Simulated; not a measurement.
# Decaying states in the gap of Y2TeSO

Aim: relax a made-up compound, Y2TeSO, and see how good a tunnel barrier it would be. It is built by putting O for part of the S in the Y2TeS2 structure of space group Immm, with the volume rescaled by atomic radii. The parent structure comes from the Materials Project.

Calculated with an electronic-structure code; r2SCAN DFT, plane waves, PAW files, in the first sound run; inputs show where later runs differ.

The structure was built from a prototype and need not be the compound's stable phase.

## (1) The starting structure

It takes space group Imm2 (No. 44, orthorhombic). Conventional cell: a = 4.091 Å, b = 5.220 Å, c = 13.149 Å, α = 90.00°, β = 90.00°, γ = 90.00°. Y has 2 S at 2.66 Å and 2 O at 2.67 Å and 2 Te at 3.00 Å nearest. Y has 2 O at 2.66 Å and 2 S at 2.67 Å and 2 Te at 3.00 Å nearest. Nearest to Te lie 4 Y at 3.00 Å. O has 4 Y at 2.66 to 2.67 Å nearest. Nearest to S lie 4 Y at 2.66 to 2.67 Å. It derives from Y2TeS2. O for part of the S in the Y2TeS2 structure of space group Immm. Farther neighbours and most contacts between anions are not listed.

## (2) Cell and atoms at rest

The substituted atoms don't fit the parent's cell, so cell and atoms relax together. A small smearing keeps the run stable in case the gap closes on the way.

input.yaml reads:

```yaml
crystal:
  lattice:
    - [-2.0456830519, 2.6102048521, 6.5746188203]
    - [2.0456830519, -2.6102048521, 6.5746188203]
    - [2.0456830519, 2.6102048521, -6.5746188203]
  atoms:
    - { symbol: "Y", position: [0.83347957, 0.33347957, 0.5] }
    - { symbol: "Y", position: [0.16652043, 0.66652043, 0.5] }
    - { symbol: Te, position: [0.0, 0.0, 0.0] }
    - { symbol: O, position: [0.70348905, 0.70348905, 0.0] }
    - { symbol: S, position: [0.29651095, 0.29651095, 0.0] }
kpoints:
  mp_grid: { grid: [6, 6, 6] }
scf:
  occupations: { method: gaussian, width: 0.03 }
hamiltonian:
  xc: r2scan
output:
  forces: true
  stress: true
relax:
  f_tol: 0.02
  max_steps: 60
  cell: {}
```

Command:

```
dft run input.yaml --threads 2 --pin off --max-ram 4096MiB --backend cpu --events-out ev --progress --plain --runs-dir out
```

Numbers of over 12 decimals in the logs are rounded to 6 here.

Log:

```text
basis.fft_grid_basis auto: the FFT boxes are laid along the combinations [[1, 0, 1], [0, 1, 1], [0, 0, 1]] of the cell's own vectors, 5.220, 4.091 and 7.364 Å long. The dense box has 40×30×54 points. Along the cell's own vectors, as sized, it would have 54×54×54, 2.43 times as many. Of the 4 symmetry operations that the crystal satisfies within crystal.symmetry.tolerance (time reversal apart; of a slab, those that ke [...]
Engine: dft, x86_64-unknown-linux-gnu
Pseudopotentials: kind: paw
Pseudopotential: Y, paw, valence charge 11, recommended cutoff 500 eV (meta_gga), Y.paw
Pseudopotential: Te, paw, valence charge 16, recommended cutoff 500 eV (meta_gga), Te.paw
Pseudopotential: O, paw, valence charge 6, recommended cutoff 500 eV (meta_gga), O.paw
Pseudopotential: S, paw, valence charge 6, recommended cutoff 500 eV (meta_gga), S.paw
Functional definition: r2SCAN
  parameter k0 = 0.174
  parameter k1 = 0.065
  parameter a1 = 4.9479
  exchange = r2scan_x(k0 = k0, k1 = k1, a1 = a1)
  correlation = r2scan_c
Crystal: 5 atoms, lattice volume = 140.425 Å³
Basis set: ecut = 500 eV, 3557 PW (Γ), FFT grids on a1+a3, a2+a3, a3, exchange–correlation on 160×120×216 points (64 copies of the dense FFT grid, shifted against one another)
Bands: 30, of which v1, the nominal top of the filled ones, is band 25 counted from 1 (24 counted from 0)
Symmetry: 4 space group operations
Space group: Imm2 (ITA 44), of the structure as read, at distance tolerance 5.2e-5 Å
k-points: 46 of 216 (time reversal used)
Non-local potential: Y, projectors of the file, l = 0: 3, l = 1: 2, l = 2: 2, l = 3: 1
Non-local potential: Te, projectors of the file, l = 0: 2, l = 1: 2, l = 2: 2, l = 3: 2
Non-local potential: O, projectors of the file, l = 0: 2, l = 1: 2, l = 2: 1
Non-local potential: S, projectors of the file, l = 0: 2, l = 1: 2, l = 2: 2
PAW form: soft (Blöchl's): semilocal exchange-correlation on the pseudo side does not see the compensation charge
PAW frozen core: Y, regenerated for the run's functional (the file was generated under x = pbe(κ = 0.804, μ = 0.219515), c = pbe(β = 0.066725))
PAW frozen core: Te, regenerated for the run's functional (the file was generated under x = pbe(κ = 0.804, μ = 0.219515), c = pbe(β = 0.066725))
PAW frozen core: O, regenerated for the run's functional (the file was generated under x = pbe(κ = 0.804, μ = 0.219515), c = pbe(β = 0.066725))
PAW frozen core: S, regenerated for the run's functional (the file was generated under x = pbe(κ = 0.804, μ = 0.219515), c = pbe(β = 0.066725))
PAW one-centre angular grid: Y, 590 points (default); XC on 160 Gauss nodes
PAW one-centre angular grid: Te, 590 points (default); XC on 160 Gauss nodes
PAW one-centre angular grid: O, 302 points (default); XC on 160 Gauss nodes
PAW one-centre angular grid: S, 302 points (default); XC on 160 Gauss nodes
Initial density: superposition of atomic densities (neutral atoms: chi_scale 0, normalization atom), corrected by the library's trained network
Initial wavefunctions: pseudopotential atomic-orbital guess
Functional: x = r2scan, c = r2scan; τ floored in thin density (d = 2e-4 eV/Å³)
SCF iter   1: F=—  HF=-16197.358054 eV  |F-HF|=—  |Δ(HF+E_count)|=         —  Δρ=7.52e-3  dr2=1.33e-1  dr2_τ=5.61e-2  ethr=1.77e-3  ⟨swp⟩=6.9  Hψ=6032  notcnv=0
preconditioner: auto → Resta (q_TF=auto, 2.297 Å⁻¹)  ε∞=4.8  [insulator: Δε(μ)=2.354 eV  Ē_g=7.494 eV  σ=0.030 eV  W_gap=1.00  n_scr=32 (ndim 8)  ℏωp=14.7 eV  f_vac=0.100  D(μ)=0.00/eV (n_scr^D=0)  ε∞_Penn≈4.8]
SCF iter   2: F=—  HF=-16197.406620 eV  |F-HF|=—  |Δ(HF+E_count)|=   4.86e-2  Δρ=4.94e-3  dr2=2.37e-2  dr2_τ=5.78e-3  ethr=2.67e-4  ⟨swp⟩=3.0  Hψ=2596  notcnv=0  defer=46
SCF iter   3: F=—  HF=-16197.403280 eV  |F-HF|=—  |Δ(HF+E_count)|=   3.34e-3  Δρ=1.89e-3  dr2=8.38e-3  dr2_τ=4.37e-4  ethr=4.75e-5  ⟨swp⟩=2.1  Hψ=2073  notcnv=0
automatic band count: iteration 3 solves 29 bands in place of 30: the levels show a gap, and the empty bands left out lie too high to hold charge; the band table lists the bands solved (type scf.n_extra_bands for more)
SCF iter   4: F=—  HF=-16197.401925 eV  |F-HF|=—  |Δ(HF+E_count)|=   1.36e-3  Δρ=6.07e-4  dr2=5.40e-4  dr2_τ=3.63e-5  ethr=1.68e-5  ⟨swp⟩=2.3  Hψ=2290  notcnv=0
SCF iter   5: F=—  HF=-16197.401996 eV  |F-HF|=—  |Δ(HF+E_count)|=   7.18e-5  Δρ=2.62e-4  dr2=1.68e-4  dr2_τ=8.24e-6  ethr=1.08e-6  ⟨swp⟩=2.0  Hψ=1927  notcnv=0
SCF iter   6: F=—  HF=-16197.401986 eV  |F-HF|=—  |Δ(HF+E_count)|=   1.08e-5  Δρ=5.28e-5  dr2=9.79e-6  dr2_τ=2.85e-7  ethr=3.37e-7  ⟨swp⟩=2.0  Hψ=1690  notcnv=0
SCF iter   7: F=—  HF=-16197.401988 eV  |F-HF|=—  |Δ(HF+E_count)|=   2.16e-6  Δρ=3.46e-5  dr2=2.64e-6  dr2_τ=1.32e-7  ethr=1.96e-8  ⟨swp⟩=2.0  Hψ=2040  notcnv=0
SCF iter   8: F=—  HF=-16197.401988 eV  |F-HF|=—  |Δ(HF+E_count)|=   6.58e-9  Δρ=8.10e-6  dr2=1.46e-7  dr2_τ=1.86e-9  ethr=5.29e-9  ⟨swp⟩=2.0  Hψ=1588  notcnv=0
SCF iter   9: F=-16197.401988 eV  HF=-16197.401988 eV  |F-HF|=1.17e-9  |Δ(HF+E_count)|=   4.74e-9  Δρ=1.56e-6  dr2=5.86e-9  dr2_τ=1.27e-10  ethr=2.00e-10  ⟨swp⟩=4.9  Hψ=4710  notcnv=0
SCF 1 converged in 9 iterations: F = -16197.401988 eV  dr2 = 5.86e-9
  greatest PAW one-centre occupation: 0.997 electrons in one spin orbital (limit 2), on the Te atom at site 2 (counted from 0), in its partial waves of l = 2
relax step   1: F+E_penalty+E_count = -16197.40198771 eV  Δ(F+E_penalty+E_count) = +0.000e0 eV  max|allowed force component| = 2.287e0 eV/Å  Δτ_max = 0.0000 Å  P = -3.766 GPa  Ω = 140.425 Å³  (9 SCF iters, dr2 threshold 1.00e-7 eV, accepted)
Crystal: 5 atoms, lattice volume = 135.455 Å³
Basis set: ecut = 500 eV, 3457 PW (Γ), FFT grids on a1+a3, a2+a3, a3, exchange–correlation on 160×120×216 points (64 copies of the dense FFT grid, shifted against one another)
Initial density: handed on by an earlier stage of this run
Initial wavefunctions: those handed on with the density
iter 1 solved again at ethr=3.30e-4 eV; its pass at ethr=3.10e-3 eV (dr2=1.65e-1 eV) is discarded
SCF iter   1: F=—  HF=-16197.872921 eV  |F-HF|=—  |Δ(HF+E_count)|=         —  Δρ=1.36e-2  dr2=1.69e-1  dr2_τ=3.06e0  ethr=3.30e-4  ⟨swp⟩=1.7  Hψ=7997  notcnv=0
automatic band count: iteration 1 solves 29 bands in place of 30: the levels show a gap, and the empty bands left out lie too high to hold charge; the band table lists the bands solved (type scf.n_extra_bands for more)
preconditioner: auto → Resta (q_TF=auto, 2.311 Å⁻¹)  ε∞=5.2  [insulator: Δε(μ)=2.026 eV  Ē_g=7.314 eV  σ=0.030 eV  W_gap=1.00  n_scr=32 (ndim 8)  ℏωp=15.0 eV  f_vac=0.091  D(μ)=0.00/eV (n_scr^D=0)  ε∞_Penn≈5.2]
[...]
iter 1 solved again at ethr=3.50e-4 eV; its pass at ethr=3.10e-3 eV (dr2=1.75e-1 eV) is discarded
SCF iter   1: F=—  HF=-16197.802054 eV  |F-HF|=—  |Δ(HF+E_count)|=         —  Δρ=1.17e-2  dr2=1.78e-1  dr2_τ=2.14e0  ethr=3.50e-4  ⟨swp⟩=1.6  Hψ=8135  notcnv=0
automatic band count: iteration 1 solves 29 bands in place of 30: the levels show a gap, and the empty bands left out lie too high to hold charge; the band table lists the bands solved (type scf.n_extra_bands for more)
preconditioner: auto → Resta (q_TF=auto, 2.320 Å⁻¹)  ε∞=5.2  [insulator: Δε(μ)=1.625 eV  Ē_g=7.418 eV  σ=0.030 eV  W_gap=1.00  n_scr=32 (ndim 8)  ℏωp=15.1 eV  f_vac=0.095  D(μ)=0.00/eV (n_scr^D=0)  ε∞_Penn≈5.2]
SCF iter   2: F=—  HF=-16198.143962 eV  |F-HF|=—  |Δ(HF+E_count)|=   3.42e-1  Δρ=5.22e-3  dr2=3.19e-2  dr2_τ=2.61e-3  ethr=3.50e-4  ⟨swp⟩=3.2  Hψ=2735  notcnv=0
SCF iter   3: F=—  HF=-16198.143080 eV  |F-HF|=—  |Δ(HF+E_count)|=   8.82e-4  Δρ=1.74e-3  dr2=4.29e-3  dr2_τ=4.43e-4  ethr=6.38e-5  ⟨swp⟩=2.8  Hψ=2152  notcnv=0
SCF iter   4: F=—  HF=-16198.143259 eV  |F-HF|=—  |Δ(HF+E_count)|=   1.78e-4  Δρ=8.03e-4  dr2=1.09e-3  dr2_τ=1.18e-4  ethr=8.58e-6  ⟨swp⟩=2.0  Hψ=2028  notcnv=0
SCF iter   5: F=—  HF=-16198.143352 eV  |F-HF|=—  |Δ(HF+E_count)|=   9.36e-5  Δρ=3.53e-4  dr2=2.58e-4  dr2_τ=1.72e-5  ethr=2.19e-6  ⟨swp⟩=2.0  Hψ=1860  notcnv=0
SCF iter   6: F=—  HF=-16198.143399 eV  |F-HF|=—  |Δ(HF+E_count)|=   4.70e-5  Δρ=9.57e-5  dr2=2.42e-5  dr2_τ=8.97e-7  ethr=5.17e-7  ⟨swp⟩=2.0  Hψ=1886  notcnv=0
SCF iter   7: F=—  HF=-16198.143406 eV  |F-HF|=—  |Δ(HF+E_count)|=   6.34e-6  Δρ=2.33e-5  dr2=1.37e-6  dr2_τ=4.46e-8  ethr=4.83e-8  ⟨swp⟩=2.0  Hψ=1894  notcnv=0
SCF iter   8: F=-16198.143406 eV  HF=-16198.143406 eV  |F-HF|=6.19e-9  |Δ(HF+E_count)|=   3.75e-7  Δρ=6.78e-6  dr2=1.16e-7  dr2_τ=3.62e-9  ethr=1.00e-9  ⟨swp⟩=5.0  Hψ=4979  notcnv=0
SCF 3 converged in 8 iterations: F = -16198.143406 eV  dr2 = 1.16e-7
relax step   3: F+E_penalty+E_count = -16198.14340593 eV  Δ(F+E_penalty+E_count) = -4.639e-2 eV  max|allowed force component| = 8.655e-1 eV/Å  Δτ_max = 0.1947 Å  P = +2.301 GPa  Ω = 132.173 Å³  energy of the carried Pulay correction = +1.558e-3 eV  (8 SCF iters, dr2 threshold 5.00e-7 eV, accepted)
[...]
relax step   4: F+E_penalty+E_count = -16198.21683706 eV  Δ(F+E_penalty+E_count) = -7.343e-2 eV  max|allowed force component| = 1.995e-1 eV/Å  Δτ_max = 0.1044 Å  P = +0.297 GPa  Ω = 133.796 Å³  energy of the carried Pulay correction = +1.244e-3 eV  (7 SCF iters, dr2 threshold 5.00e-7 eV, accepted)
[...]
relax step   5: F+E_penalty+E_count = -16198.22465741 eV  Δ(F+E_penalty+E_count) = -7.820e-3 eV  max|allowed force component| = 2.693e-2 eV/Å  Δτ_max = 0.0353 Å  P = -0.012 GPa  Ω = 134.402 Å³  energy of the carried Pulay correction = +1.128e-3 eV  (6 SCF iters, dr2 threshold 5.00e-7 eV, accepted)
[...]
relax step   6: F+E_penalty+E_count = -16198.22631555 eV  Δ(F+E_penalty+E_count) = -1.658e-3 eV  max|allowed force component| = 1.964e-2 eV/Å  Δτ_max = 0.0199 Å  P = -0.000 GPa  Ω = 134.038 Å³  energy of the carried Pulay correction = +1.197e-3 eV  (6 SCF iters, dr2 threshold 2.88e-7 eV, accepted)
[...]
relax step   7: F+E_penalty+E_count = -16198.22647498 eV  Δ(F+E_penalty+E_count) = -1.594e-4 eV  max|allowed force component| = 1.175e-2 eV/Å  Δτ_max = 0.0044 Å  P = +0.026 GPa  Ω = 133.931 Å³  energy of the carried Pulay correction = +1.218e-3 eV  (6 SCF iters, dr2 threshold 2.44e-8 eV, accepted)
Initial wavefunctions: pseudopotential atomic-orbital guess (no wavefunctions were taken with the density)
iter 1 solved again at ethr=1.16e-7 eV; its pass at ethr=3.10e-3 eV (dr2=5.78e-5 eV) is discarded
SCF iter   1: F=—  HF=-16198.225136 eV  |F-HF|=—  |Δ(HF+E_count)|=         —  Δρ=8.65e-5  dr2=9.80e-7  dr2_τ=7.28e-6  ethr=1.16e-7  ⟨swp⟩=4.6  Hψ=10811  notcnv=0
preconditioner: auto → Resta (q_TF=auto, 2.315 Å⁻¹)  ε∞=4.9  [insulator: Δε(μ)=1.460 eV  Ē_g=7.652 eV  σ=0.030 eV  W_gap=1.00  n_scr=32 (ndim 8)  ℏωp=15.0 eV  f_vac=0.097  D(μ)=0.00/eV (n_scr^D=0)  ε∞_Penn≈4.9]
SCF iter   2: F=—  HF=-16198.225137 eV  |F-HF|=—  |Δ(HF+E_count)|=   1.02e-6  Δρ=4.50e-5  dr2=2.83e-7  dr2_τ=4.02e-7  ethr=1.96e-9  ⟨swp⟩=2.0  Hψ=2253  notcnv=0
SCF iter   3: F=—  HF=-16198.225138 eV  |F-HF|=—  |Δ(HF+E_count)|=   7.24e-7  Δρ=9.11e-6  dr2=8.71e-8  dr2_τ=1.41e-8  ethr=5.67e-10  ⟨swp⟩=2.0  Hψ=2495  notcnv=0
SCF iter   4: F=—  HF=-16198.225138 eV  |F-HF|=—  |Δ(HF+E_count)|=   1.44e-8  Δρ=1.18e-6  dr2=1.75e-9  dr2_τ=1.97e-10  ethr=1.74e-10  ⟨swp⟩=2.0  Hψ=1851  notcnv=0
SCF iter   5: F=—  HF=-16198.225138 eV  |F-HF|=—  |Δ(HF+E_count)|=   1.73e-9  Δρ=3.87e-7  dr2=4.14e-10  dr2_τ=1.79e-11  ethr=3.50e-12  ⟨swp⟩=2.0  Hψ=2190  notcnv=0
SCF iter   6: F=-16198.225138 eV  HF=-16198.225138 eV  |F-HF|=1.64e-11  |Δ(HF+E_count)|=  2.58e-10  Δρ=1.27e-7  dr2=4.06e-11  dr2_τ=1.84e-12  ethr=1.00e-12  ⟨swp⟩=3.0  Hψ=5383  notcnv=0
SCF 8 converged in 6 iterations: F = -16198.225138 eV  dr2 = 4.06e-11
relax step   8: F+E_penalty+E_count = -16198.22513803 eV  Δ(F+E_penalty+E_count) = +1.337e-3 eV  max|allowed force component| = 1.175e-2 eV/Å  Δτ_max = 0.0000 Å  P = +0.028 GPa  Ω = 133.931 Å³  stress off target by 5.00e-2 GPa  SCF on the basis re-selected at this cell (its energy is not comparable with the rows above)  (6 SCF iters)
basis re-selected at this cell: Δ(F+E_penalty+E_count) = +1.337e-3 eV, ΔP = +0.003 GPa vs the last step (what re-selecting the basis moved, of the pressure what is left beyond the Pulay correction that the steps carried, after the strain that the cell walked since its last selection, with what the two solves' SCF thresholds leave and, on support functions, any second-order correction that the steps lacked; it is no m [...]
SCF converged after 6 iterations
Free energy (F): -16198.225138 eV
Harris-Foulkes:  -16198.225138 eV  (|F-HF|=1.64e-11)
Internal energy: -16198.225138 eV  (E = F + TS)
E sigma→0 (E₀):  -16198.225138 eV
Fermi energy:    7.577098 eV
--- Per-component energies (eV) ---
  E_band       = -602.482391
  E_kinetic    = 1073.468346
  E_local      = -3613.546622  (includes V_loc(G=0)·N_el)
  E_nonlocal   = -135.832850
  E_hartree    = 1662.281346
  E_xc         = -620.064062
  E_vxc        = -760.924251  (∫ρ·V_xc dr)
  E_paw        = -11139.097024  (= ΣΔE_a)
  E_vpaw       = -532.793451  (= ΣTr[D̂ρ^β])
  E_aug_tail   = 0.000955  (compensation charges beyond the density's cutoff)
  E_vtau       = 42.582919  (kinetic-family band-sum trace: ∫τ·v_τ [+ j·A + Jᵃ·Aᵃ] dr)
  E_ewald      = -3425.270468
  E_core_change = -0.164759  (= ΣΔE_core)
  E_smearing   = -0.000000  (= −TS)
  E_closure    = 0.000000  (closes the sum)
  Σ components = -16198.225138   (vs F -16198.225138, Δ=0.00e0)
--- Forces (eV/Å), atoms counted from 1 ---
  atom   1  Y     -0.00000000     0.00000000    -0.00503318
  atom   2  Y      0.00000000    -0.00000000     0.01174939
  atom   3  Te    -0.00000000    -0.00000000    -0.00873506
  atom   4  O      0.00000000     0.00000000     0.00115546
  atom   5  S      0.00000000     0.00000000     0.00085352
  max |Σ_I F_I| component: 9.87e-6 eV/Å
--- Stress (GPa, compression-positive) ---
        0.049987      -0.000000      -0.000000
       -0.000000       0.009880       0.000000
       -0.000000       0.000000       0.025384
  P = ⅓ Tr σ = 0.0284 GPa (0.284 kbar)
--- Relaxed structure (7 steps of the walk, 7 accepted, 1 SCFs on fresh bases) ---
  F+E_penalty+E_count = -16198.22513803 eV   max|allowed force component| = 1.175e-2 eV/Å   (the final SCF, on the basis selected at the relaxed cell)
  cell:  # Å, volume = 133.9313 Å³
    - [-1.987315, 2.579764, 6.530933]
    - [1.987315, -2.579764, 6.530933]
    - [1.987315, 2.579764, -6.530933]
  atoms:
    - { symbol: Y, position: [0.808716, 0.308716, 0.500000] }
    - { symbol: Y, position: [0.166968, 0.666968, 0.500000] }
    - { symbol: Te, position: [-0.00267825, -0.00267825, 0] }
    - { symbol: O, position: [0.723735, 0.723735, 0] }
    - { symbol: S, position: [0.303259, 0.303259, 0] }
```

It took 2.2 min on 2 threads of Intel Xeon Platinum 8375C at 2.90GHz (Ice Lake), shared host; peak memory 0.78 GiB; 4.2 min of CPU time.

Relaxation path:

```
step  energy less that of the first step (eV)  largest force component (eV/Å)  pressure (GPa)  volume (Å³)
   1                                   0.0000                          2.2869           -3.77       140.42
   2                                  -0.6950                          0.8263           -1.26       135.46
   3                                  -0.7414                          0.8655            2.30       132.17
   4                                  -0.8148                          0.1995            0.30       133.80
   5                                  -0.8227                          0.0269           -0.01       134.40
   6                                  -0.8243                          0.0196            0.00       134.04
   7                                  -0.8245                          0.0117            0.03       133.93
  8*                                  -0.8232                          0.0118            0.03       133.93
```

Relaxation steps marked * repeat the geometry before them on a plane-wave basis chosen anew for their cell, so energy and pressure can jump there.

The run keeps the 4 symmetry operations that it works with, so distortions that break them were not tested.

```
conventional cell, symmetrised  before   after  change
                         a (Å)   4.091   3.975  -2.9 %
                         b (Å)   5.220   5.160  -1.2 %
                         c (Å)  13.149  13.062  -0.7 %
              volume (Å³/atom)   28.08   26.79  -4.6 %
```

The atoms that moved most (Å, as changes of fractional coordinates times the final cell):

```
atom     dx     dy      dz  length
  Y1  0.000  0.000  -0.323   0.323
  O4  0.000  0.000   0.264   0.264
  S5  0.000  0.000   0.088   0.088
 Te3  0.000  0.000  -0.035   0.035
  Y2  0.000  0.000   0.006   0.006
```

The relaxed structure:

```xyz
5
Lattice="-1.9873 2.5798 6.5309 1.9873 -2.5798 6.5309 1.9873 2.5798 -6.5309" Properties=species:S:1:pos:R:3 pbc="T T T"
Y     0.0000    2.5798    4.0324
Y     1.9873    0.0000    2.1809
Te    0.0000    0.0000   -0.0350
O     0.0000    0.0000    9.4533
S     0.0000    0.0000    3.9611
```

This step gave:

* free energy: -16198.2251 eV
* Fermi energy: 7.577 eV
* pressure: 0.02842 GPa

The largest force component on a free atom ends at 0.012 eV/Å.

(Part 1 of 3 ends here.)

[Logs are printed without paths, hosts, clocks, repeated set-up lines and the standing remarks that a program may print on its own settings, such as how far it seeks lower states.]

[Hosts, paths, dates, database ids (printed as entryN), source tags and the programs' standing remarks are cut or masked in the printed files.]
